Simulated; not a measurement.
# 1T-BiSeBr bilayer (AA) in a perpendicular field, part 2 of 4

What dipole does a perpendicular field induce in the 1T-BiSeBr bilayer (AA), and does the gap follow? A positive field points along +c.

Plane-wave DFT, PBE-D3(BJ), built-in PAW (the session's first sound run).

So far. Step 2 (Relaxation): The lattice constant a goes from 4.220 to 4.126 Å.

### 3. Single point, field 0, start network

A sawtooth potential applies the field, turning back in the middle of the vacuum. With the dipole correction the typed value is the field outside the slab. The induced dipole is small, so the SCF threshold is tight.

The cell differs from the one that the last finished run ended in (c 49.360 → 27.856 Å).

input.yaml reads:

```yaml
crystal:
  lattice:
    - [4.1262072726, 0.0, 0.0]
    - [-2.0631036363, 3.5734003193, 0.0]
    - [0.0, 0.0, 27.8558281016]
  atoms:
    - { symbol: Br, position: [0.6666666667, 0.3333333333, 0.3230921718] }
    - { symbol: Bi, position: [0.0, 0.0, 0.3921900458] }
    - { symbol: Se, position: [0.3333333333, 0.6666666667, 0.4484939012] }
    - { symbol: Br, position: [0.6666666667, 0.3333333333, 0.551659113] }
    - { symbol: Bi, position: [0.0, 0.0, 0.6205833554] }
    - { symbol: Se, position: [0.3333333333, 0.6666666667, 0.6769078282] }
kpoints:
  mp_grid: { grid: [12, 12, 1] }
  band_path:
    path: [[0, 0, 0], [0.5, 0, 0], [0.33333333, 0.33333333, 0], [0, 0, 0]]
    npoints: 16
hamiltonian:
  xc: pbe
  dispersion: d3bj
scf:
  occupations: { method: fermi_dirac, width: 0.02585 }
  convergence: { dr2_threshold: 1.0e-10 }
efield:
  axis: 3
  dipole_correction: true
  ramp_position: 0.97
  ramp_width: 0.06
  amplitude: 0
output:
  dos: { projected: true, e_range: [-6, 5] }
  bader: true
  write_potential: true
  write_density: true
  volumetric_format: npy
  elf: true
```

The run is started by

```bash
dft run input.yaml --threads 4 --pin off --max-ram 12288MiB --backend cpu --events-out ev --progress --plain --runs-dir out
```

Numbers of over 12 decimals in the logs are rounded to 6 here.

The log of the run:

```text
[...]
Crystal: 6 atoms, lattice volume = 410.723 Å³
Basis set: ecut = 420 eV, 7893 PW (Γ)
Bands: 46, of which v1, the nominal top of the filled ones, is band 38 counted from 1 (37 counted from 0)
Symmetry: 6 space group operations
[...]
k-points: 19 of 144 (time reversal used)
[...]
SCF iter   1: F=—  HF=-41302.674916 eV  |F-HF|=—  |Δ(HF+E_count)|=         —  Δρ=9.54e-4  dr2=2.59e-2  ethr=1.77e-3  p=0.034 e·Å  D=1.48e-2 V/Å  ΔV_dip=-0.41 eV  dr2_dipole=6.97e-3  V_vac-E_F(+/−)=5.36/5.78 eV  ⟨swp⟩=12.2  Hψ=4519  notcnv=0  defer=2
efield: sawtooth ramp at fractional position 0.9700 (set: `efield.ramp_position`, or a place that a band, a saddle search or an elastic batch's reference lends), width 0.0600; the density the first Hamiltonian is built on has a dipole p = 0.034 e·Å; the dipole correction subtracts the counter field D = 1.48e-2 V/Å, which shifts the + side's vacuum level by -0.41 eV against the − side's; the planar-averaged density in the ramp window peaks in size at 4.8e-6 e/Å³
[...]
SCF iter   2: F=—  HF=-41302.678077 eV  |F-HF|=—  |Δ(HF+E_count)|=   3.16e-3  Δρ=1.19e-3  dr2=4.17e-2  ethr=3.41e-5  p=0.072 e·Å  D=3.18e-2 V/Å  ΔV_dip=-0.89 eV  dr2_dipole=9.30e-3  V_vac-E_F(+/−)=5.00/5.88 eV  ⟨swp⟩=3.0  Hψ=1484  notcnv=0  defer=38
[...]
SCF iter  11: F=-41302.674035 eV  HF=-41302.674035 eV  |F-HF|=2.55e-10  |Δ(HF+E_count)|=  6.11e-10  Δρ=1.11e-7  dr2=8.84e-11  ethr=1.00e-12  p=0.060 e·Å  D=2.66e-2 V/Å  ΔV_dip=-0.74 eV  dr2_dipole=2.99e-16  V_vac-E_F(+/−)=5.06/5.80 eV  ⟨swp⟩=10.8  Hψ=3182  notcnv=0
SCF 1 converged in 11 iterations: F = -41302.674035 eV  dr2 = 8.84e-11
[...]
NSCF: frozen V_eff on 49 k-points
efield: sawtooth ramp at fractional position 0.9700 (kept from the solve that this one continues, or follows in the run), width 0.0600; the density the first Hamiltonian is built on has a dipole p = 0.060 e·Å; the dipole correction subtracts the counter field D = 2.66e-2 V/Å, which shifts the + side's vacuum level by -0.74 eV against the − side's; the planar-averaged density in the ramp window peaks in size at 3.3e-6 e/Å³
[...]
SCF converged after 11 iterations
Free energy (F): -41302.674035 eV
[...]
Internal energy: -41302.674035 eV  (E = F + TS)
E sigma→0 (E₀):  -41302.674035 eV
Fermi energy:    0.134687 eV
Dipole field:    D = 0.026610 V/Å  (p = 0.060398 e·Å, saw-weighted, corrected)
Work function:   Φ+ = 5.0591 eV   Φ− = 5.8003 eV
Levels:          The Fermi level and band energies are counted from a zero that moves with the ramp; work functions are not
[...]
--- Band table (eV; the first three rows and the last of 19) ---
  k-point 0: bands = [... 34 lower, -1.4035, -1.2905, -1.2905, -0.7021, 0.7534, 1.1060, 1.9526, 1.9526, ... 4 higher]
  k-point 1: bands = [... 34 lower, -1.5453, -1.3090, -1.0937, -0.5694, 1.0071, 1.3903, 1.9356, 2.0580, ... 4 higher]
  k-point 2: bands = [... 34 lower, -1.6308, -1.3642, -1.0102, -0.5865, 1.3241, 1.7809, 2.1657, 2.3052, ... 4 higher]
  k-point 18: bands = [... 34 lower, -1.9099, -1.6834, -1.5023, -0.9488, 2.2368, 2.6889, 2.9653, 3.2916, ... 4 higher]
--- Bader charges: 6 sites ---
  site symbol  charge [e]  shift [e]
     0     Br     -0.5194     0.0000
     1     Bi      1.1555     0.0000
     2     Se     -0.6279     0.0000
     3     Br     -0.5216     0.0000
     4     Bi      1.1538     0.0000
     5     Se     -0.6403     0.0000
  estimated error of the sums over rays = 4.8e-4 e
```

Elapsed: 26 s, on 4 threads of Intel Xeon Platinum 8488C (Sapphire Rapids), shared host; peak memory 1.2 GiB.

The column dr2 measures how far the density is from self-consistency, as an energy; F and HF (Harris–Foulkes) agree once it is small.

This step gave:

```yaml
gap_on_the_k_mesh: 1.296 eV
dipole_along_the_normal: 0.06040 e·Å
gap_along_the_path: 1.296 eV
smallest_direct_gap_along_the_path: 1.455 eV
step_between_the_vacuum_levels: -0.7412 eV
ionisation_energy_upper_face: 5.737 eV
electron_affinity_upper_face: 4.440 eV
ionisation_energy_lower_face: 6.478 eV
gap_the_smaller_of_path_and_mesh: 1.296 eV
```

Running mean over a fixed 2.8 Å (it still follows the layers) of the planar mean; the ramp of the sawtooth is left out. Electron's electrostatic potential energy less the Fermi level against z:

z (Å), electron's electrostatic potential energy less the Fermi level (eV) and a bar from the least value:
```
        4       5.80 ##############################
        5       5.80 ##############################
        6       5.78 ##############################
        7       5.19 #############################
        8       1.37 ###################
        9      -1.54 ############
       10      -6.35 #
       11      -6.05 #
       12      -4.88 ####
       13       0.36 #################
       14       0.73 ##################
       15      -0.96 ##############
       16      -5.43 ###
       17      -6.63 
       18      -6.36 #
       19      -1.49 ############
       20       2.31 ######################
       21       4.59 ###########################
       22       5.04 ############################
       23       5.06 ############################
       24       5.06 ############################
```

The density of states has structure finer than the step of the table below, so its rows give means over 0.2 eV, whole bins alone (the curve runs from -6 to 2.6 eV). Peaks (eV: height): -2.58: 13.6, -2.44: 11.4, -2.06: 14.9, -1.84: 12.7, -1.09: 12.1, 2.13: 11.8, 2.57: 12.3.

Density of states against energy, zero at the Fermi level of the run, which the smearing sets inside the gap; means over each step:

```csv
energy (eV),density of states (states/eV a cell)
-5.4,0
-5.2,0.337
-5.0,2.39
-4.8,2.82
-4.6,3.82
-4.4,5.21
-4.2,4.15
-4.0,5.83
-3.8,5.44
-3.6,6.23
-3.4,6.50
-3.2,5.83
-3.0,4.30
-2.8,4.65
-2.6,8.00
-2.4,7.62
-2.2,5.24
-2.0,7.86
-1.8,9.20
-1.6,7.14
-1.4,4.03
-1.2,5.86
-1.0,3.69
-0.8,2.27
-0.6,0.359
-0.4,0
-0.2,0
0.0,0
0.2,0
0.4,0
0.6,0.0216
0.8,0.222
1.0,0.383
1.2,0.953
1.4,2.37
1.6,2.78
1.8,3.76
2.0,6.52
2.2,5.78
2.4,6.05
```

Projected DOS per atom over height of the atomic layer and energy from the Fermi level. Layers: Br Bi Se Br Bi Se from below.

Ten even steps from '0' (0.00 states/eV) to '9' (2.83 states/eV), each cell a mean:
```
162183
152162
010041
000020
000000
000000
000000
000000
102000
315102
305315
909405
502607
511716
522311
532522
322632
222321
121221
000221
000000
000000
```
Columns: height of the atomic layer (Å) from 9 to 18.9 (not evenly spaced); rows upwards: energy from the Fermi level (eV) from -5.96 to 2.59.

Electronic bands along the path, in eV, zero at the Fermi level of the run, which the smearing sets inside the gap:

```csv
point,band 35,band 36,band 37,band 38,band 39,band 40,band 41,band 42
Γ,-1.54,-1.43,-1.43,-0.84,0.62,0.97,1.82,1.82
halfway,-1.81,-1.58,-1.40,-0.91,1.29,1.85,2.42,2.53
M,-2.08,-1.92,-1.73,-1.39,1.45,1.93,2.68,2.76
halfway,-2.08,-1.90,-1.53,-1.19,2.08,2.35,2.54,2.91
K,-2.04,-1.82,-1.64,-1.08,2.10,2.55,2.83,3.16
halfway,-1.98,-1.67,-1.23,-0.84,1.84,2.03,2.35,2.50
Γ,-1.54,-1.43,-1.43,-0.84,0.62,0.97,1.82,1.82
```

ELF in the ca plane at fractional y = 0.000, with atoms of Bi within 0.2 Å of it. It is the smooth field of the valence electrons, not physical close to the nuclei.

Values, 6 rows by 16 columns, each cell a mean:
```
0.00 0.00 0.00 0.00 0.00 0.00 0.03 0.14 0.38 0.30 0.23 0.04 0.01 0.07 0.38 0.26
0.00 0.00 0.00 0.00 0.00 0.06 0.33 0.34 0.29 0.34 0.40 0.24 0.11 0.39 0.25 0.35
0.00 0.00 0.00 0.00 0.01 0.18 0.65 0.71 0.20 0.26 0.65 0.44 0.24 0.74 0.36 0.15
0.00 0.00 0.00 0.00 0.01 0.15 0.60 0.65 0.20 0.27 0.61 0.41 0.22 0.69 0.32 0.19
0.00 0.00 0.00 0.00 0.00 0.03 0.20 0.23 0.35 0.37 0.31 0.16 0.07 0.24 0.28 0.39
0.00 0.00 0.00 0.00 0.00 0.00 0.01 0.15 0.35 0.27 0.23 0.03 0.01 0.06 0.39 0.20
```
Columns run along c (16.0 Å, from fractional 0.07 to 0.64 of the cell), rows up along a (4.1 Å). Atoms in or near the plane, at fractional coordinates: Bi at (0.39, 0.00), Bi at (0.62, 0.00).

Electrostatic potential energy in the ca plane at fractional y = 0.000, with atoms of Bi within 0.2 Å of it. With pseudopotentials it is smooth inside the atoms' cores, unlike the true potential.

Ten even steps from '0' (-75 eV) to '9' (6 eV), each cell a mean:
```
99999999999999999999997200058999999999984000
99999999999999999999998632478999999999987423
99999999999999999999999877889999999999998777
99999999999999999999999999999999999999999999
99999999999999999999999999999999999999999999
99999999999999999999999999999999999999999999
99999999999999999999999999999999999999999999
99999999999999999999999888899999999999999888
99999999999999999999998755689999999999998655
99999999999999999999997400268999999999985100
99999999999999999999986100058999999999973000
```
Columns run along c (16.0 Å, from fractional 0.07 to 0.64 of the cell; values clipped at the 3rd and 97th percentile), rows up along a (4.1 Å). Atoms in or near the plane, at fractional coordinates: Bi at (0.39, 0.00), Bi at (0.62, 0.00).

Valence density in the ca plane at fractional y = 0.000, with atoms of Bi within 0.2 Å of it. It is the smooth field of the valence electrons, not physical close to the nuclei.

Values in e/Å³, 6 rows by 16 columns, each cell a mean:
```
0.0 0.0 0.0 0.0 0.0 0.0 0.0 0.1 2.1 3.6 0.2 0.0 0.0 0.0 0.9 4.4
0.0 0.0 0.0 0.0 0.0 0.0 0.1 0.1 0.3 0.5 0.2 0.1 0.0 0.1 0.2 0.5
0.0 0.0 0.0 0.0 0.0 0.0 0.1 0.2 0.1 0.1 0.2 0.1 0.1 0.2 0.1 0.1
0.0 0.0 0.0 0.0 0.0 0.0 0.1 0.2 0.1 0.1 0.2 0.1 0.1 0.2 0.1 0.1
0.0 0.0 0.0 0.0 0.0 0.0 0.0 0.1 0.6 1.0 0.2 0.0 0.0 0.1 0.3 1.1
0.0 0.0 0.0 0.0 0.0 0.0 0.0 0.1 2.8 4.7 0.3 0.0 0.0 0.0 1.1 5.7
```
Columns run along c (16.0 Å, from fractional 0.07 to 0.64 of the cell), rows up along a (4.1 Å). Atoms in or near the plane, at fractional coordinates: Bi at (0.39, 0.00), Bi at (0.62, 0.00).

The gap is 1.30 eV, with the valence edge 5.74 eV and the conduction edge 4.44 eV under the upper vacuum level. Spin-orbit coupling, left out in this run, matters for the bands of elements this heavy.

### 4. Atoms held, field 0.03 V/Å

Changes to input.yaml since step 3:

```diff
@@ -28,6 +28,4 @@
   ramp_width: 0.06
-  amplitude: 0
+  amplitude: 0.03
 output:
-  dos: { projected: true, e_range: [-6, 5] }
-  bader: true
   write_potential: true
@@ -35,2 +33 @@
   volumetric_format: npy
-  elf: true
```

The log of the run:

```text
[...]
Crystal: 6 atoms, lattice volume = 410.723 Å³
Basis set: ecut = 420 eV, 7893 PW (Γ)
Bands: 46, of which v1, the nominal top of the filled ones, is band 38 counted from 1 (37 counted from 0)
Symmetry: 6 space group operations
[...]
k-points: 19 of 144 (time reversal used)
[...]
k-point 0: bands = [... 34 lower, -1.3849, -1.3024, -1.3024, -0.7059, 0.7656, 1.0951, 1.9696, 1.9696, ... 4 higher]
  k-point 1: bands = [... 34 lower, -1.5518, -1.3213, -1.0804, -0.5761, 1.0223, 1.3786, 1.9520, 2.0749, ... 4 higher]
  k-point 2: bands = [... 34 lower, -1.6368, -1.3768, -0.9935, -0.5970, 1.3382, 1.7727, 2.1789, 2.3220, ... 4 higher]
  k-point 18: bands = [... 34 lower, -1.9202, -1.6899, -1.4903, -0.9581, 2.2487, 2.7006, 2.9586, 3.2861, ... 4 higher]
[key lines of the parts left out:]
SCF converged after 15 iterations
Free energy (F): -41302.676238 eV
Fermi energy:    0.136057 eV
Dipole field:    D = 0.038086 V/Å  (p = 0.086448 e·Å, saw-weighted, corrected)
```

Elapsed: 17 s, on 4 threads; peak memory 1 GiB; 66 s of CPU time.

The dipole is 0.0864 e·Å, 0.0260 e·Å from its value without field, and the gap 1.319 eV.

### 5. Single point, field -0.03 V/Å

Changes to input.yaml since step 4:

```diff
@@ -28,3 +28,3 @@
   ramp_width: 0.06
-  amplitude: 0.03
+  amplitude: -0.03
 output:
```

The log of the run:

```text
[...]
Crystal: 6 atoms, lattice volume = 410.723 Å³
Basis set: ecut = 420 eV, 7893 PW (Γ)
Bands: 46, of which v1, the nominal top of the filled ones, is band 38 counted from 1 (37 counted from 0)
Symmetry: 6 space group operations
[...]
k-points: 19 of 144 (time reversal used)
[...]
k-point 0: bands = [... 34 lower, -1.4223, -1.2786, -1.2786, -0.6981, 0.7407, 1.1171, 1.9355, 1.9355, ... 4 higher]
  k-point 1: bands = [... 34 lower, -1.5391, -1.2968, -1.1067, -0.5626, 0.9918, 1.4020, 1.9192, 2.0409, ... 4 higher]
  k-point 2: bands = [... 34 lower, -1.6246, -1.3516, -1.0271, -0.5760, 1.3096, 1.7892, 2.1523, 2.2883, ... 4 higher]
  k-point 18: bands = [... 34 lower, -1.8993, -1.6766, -1.5149, -0.9391, 2.2243, 2.6766, 2.9722, 3.2976, ... 4 higher]
[key lines of the parts left out:]
SCF converged after 15 iterations
Free energy (F): -41302.672614 eV
Fermi energy:    0.133187 eV
Dipole field:    D = 0.015133 V/Å  (p = 0.034349 e·Å, saw-weighted, corrected)
```

Run time: 18 s. Hardware: 4 threads; peak memory 1.1 GiB; 69 s of CPU time.

The dipole is 0.0343 e·Å, -0.0260 e·Å from its value without field, and the gap 1.273 eV.

### 6. Atoms held, field 0.15 V/Å

Changes to input.yaml since step 5:

```diff
@@ -26,5 +26,5 @@
   dipole_correction: true
-  ramp_position: 0.97
-  ramp_width: 0.06
-  amplitude: -0.03
+  ramp_position: 0.9605
+  ramp_width: 0.079
+  amplitude: 0.15
 output:
```

The log of the run:

```text
[...]
Crystal: 6 atoms, lattice volume = 410.723 Å³
Basis set: ecut = 420 eV, 7893 PW (Γ)
Bands: 46, of which v1, the nominal top of the filled ones, is band 38 counted from 1 (37 counted from 0)
Symmetry: 6 space group operations
[...]
k-points: 19 of 144 (time reversal used)
[...]
k-point 0: bands = [... 34 lower, -1.3502, -1.3502, -1.3131, -0.7198, 0.8078, 1.0578, 2.0354, 2.0354, ... 4 higher]
  k-point 1: bands = [... 34 lower, -1.5799, -1.3698, -1.0277, -0.5999, 1.0793, 1.3336, 2.0155, 2.1406, ... 4 higher]
  k-point 2: bands = [... 34 lower, -1.6586, -1.4259, -0.9280, -0.6375, 1.3891, 1.7420, 2.2282, 2.3869, ... 4 higher]
  k-point 18: bands = [... 34 lower, -1.9571, -1.7107, -1.4477, -0.9906, 2.2912, 2.7405, 2.9361, 3.2698, ... 4 higher]
[key lines of the parts left out:]
SCF converged after 15 iterations
Free energy (F): -41302.692856 eV
Fermi energy:    0.139454 eV
Dipole field:    D = 0.083932 V/Å  (p = 0.190508 e·Å, saw-weighted, corrected)
```

The job ended after 13 s (4 threads; peak memory 1.1 GiB; 49 s of CPU time).

The dipole is 0.191 e·Å, 0.130 e·Å from its value without field, and the gap 1.392 eV.

### 7. Single point, field 0.25 V/Å

Changes to input.yaml since step 6:

```diff
@@ -28,3 +28,3 @@
   ramp_width: 0.079
-  amplitude: 0.15
+  amplitude: 0.25
 output:
```

The log of the run:

```text
[...]
Crystal: 6 atoms, lattice volume = 410.723 Å³
Basis set: ecut = 420 eV, 7893 PW (Γ)
Bands: 46, of which v1, the nominal top of the filled ones, is band 38 counted from 1 (37 counted from 0)
Symmetry: 6 space group operations
[...]
k-points: 19 of 144 (time reversal used)
[...]
k-point 0: bands = [... 34 lower, -1.3879, -1.3879, -1.2575, -0.7283, 0.8276, 1.0409, 2.0846, 2.0846, ... 4 higher]
  k-point 1: bands = [... 34 lower, -1.5474, -1.4072, -0.9870, -0.6144, 1.1176, 1.3035, 2.0622, 2.1893, ... 4 higher]
  k-point 2: bands = [... 34 lower, -1.6403, -1.4619, -0.8784, -0.6668, 1.4209, 1.7241, 2.2602, 2.4342, ... 4 higher]
  k-point 18: bands = [... 34 lower, -1.9810, -1.7203, -1.4220, -1.0094, 2.3185, 2.7631, 2.9239, 3.2652, ... 4 higher]
[key lines of the parts left out:]
SCF converged after 15 iterations
Free energy (F): -41302.716240 eV
Fermi energy:    0.137763 eV
Dipole field:    D = 0.122100 V/Å  (p = 0.277142 e·Å, saw-weighted, corrected)
```

Wall time 11 s (4 threads); peak memory 1.1 GiB.

The dipole is 0.277 e·Å, 0.217 e·Å from its value without field, and the gap 1.432 eV.

### 8. Single point, field -0.25 V/Å

Changes to input.yaml since step 7:

```diff
@@ -28,4 +28,6 @@
   ramp_width: 0.079
-  amplitude: 0.25
+  amplitude: -0.25
 output:
+  dos: { projected: true, e_range: [-6, 5] }
+  bader: true
   write_potential: true
@@ -33 +35,2 @@
   volumetric_format: npy
+  elf: true
```

The log of the run:

```text
[...]
Crystal: 6 atoms, lattice volume = 410.723 Å³
Basis set: ecut = 420 eV, 7893 PW (Γ)
Bands: 46, of which v1, the nominal top of the filled ones, is band 38 counted from 1 (37 counted from 0)
Symmetry: 6 space group operations
[...]
k-points: 19 of 144 (time reversal used)
[...]
k-point 18: bands = [... 34 lower, -1.8152, -1.6182, -1.6163, -0.8626, 2.1224, 2.5727, 3.0303, 3.2245, ... 4 higher]
--- Bader charges: 6 sites ---
  site symbol  charge [e]  shift [e]
     0     Br     -0.5053     0.0000
     1     Bi      1.1605     0.0000
     2     Se     -0.6395     0.0000
     3     Br     -0.5139     0.0000
     4     Bi      1.1572     0.0000
     5     Se     -0.6590     0.0000
  estimated error of the sums over rays = 5.2e-4 e
[key lines of the parts left out:]
SCF converged after 13 iterations
Free energy (F): -41302.686107 eV
Fermi energy:    0.119627 eV
Dipole field:    D = -0.069232 V/Å  (p = -0.157144 e·Å, saw-weighted, corrected)
```

Wall time 25 s (4 threads); peak memory 1.2 GiB.

The dipole is -0.157 e·Å, -0.218 e·Å from its value without field, and the gap 1.099 eV.

[end of part 2 of 4]

[Logs are printed without paths, hosts, clocks, repeated set-up lines and the standing remarks that a program may print on its own settings, such as how far it seeks lower states.]

[Hosts, paths, dates, database ids (printed as entryN), source tags and the programs' standing remarks are cut or masked in the printed files.]

[Maps of the electrostatic potential energy from the program leave out the sawtooth potential of an applied field or a dipole correction, so their vacuum need not be flat; planar profiles and work functions include it.]

[The density of states shown here was stored with 400 of the rows of the run's finer table, so its peaks can read low, often by over a quarter, or be missed, and its means over a window can be off by a tenth or more.]
